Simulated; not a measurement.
# Calculated records

```xyz
11
Lattice="5.982 0.000 0.000 2.991 5.181 0.000 0.000 0.000 30.211" Properties=species:S:1:pos:R:3 subject="Surface bands of Na(111), 11 layers" method="plane-wave DFT, LDA, built-in PAW" program="unnamed code" settings_of_one_run="cutoff 420 eV, 12×12×1 k-mesh, smearing width 0.05 eV, surface Na(111), 11 layers" cost="3 runs, 4.7 min in all on 4 threads of AMD EPYC 7R43, shared host (the runs of this entry)" notes="The program’s warnings: xc potential rough in thin density. The in-plane lattice is held at a typed value, so part of the relaxation answers the strain against the functional’s own lattice constant. Image-potential states are missing at this level, since the potential falls off too fast in the vacuum." work_function="2.74 eV" surface_weighted_level_nearest_the_fermi_level_at_k="-0.0531 eV" surface_weighted_level_nearest_the_fermi_level_at_m="-0.515 eV"
Na    5.982    3.454    9.394
Na    0.000    0.000   10.494
Na    2.991    1.727   11.428
Na    5.982    3.454   12.663
Na    0.000    0.000   13.884
Na    2.991    1.727   15.105
Na    5.982    3.454   16.327
Na    0.000    0.000   17.548
Na    2.991    1.727   18.783
Na    5.982    3.454   19.716
Na    0.000    0.000   20.817
```

[Logs are printed without paths, hosts, clocks, repeated set-up lines and the standing remarks that a program may print on its own settings, such as how far it seeks lower states.]

[Hosts, paths, dates, database ids (printed as entryN), source tags and the programs' standing remarks are cut or masked in the printed files.]

[Maps of the electrostatic potential energy from the program leave out the sawtooth potential of an applied field or a dipole correction, so their vacuum need not be flat; planar profiles and work functions include it.]
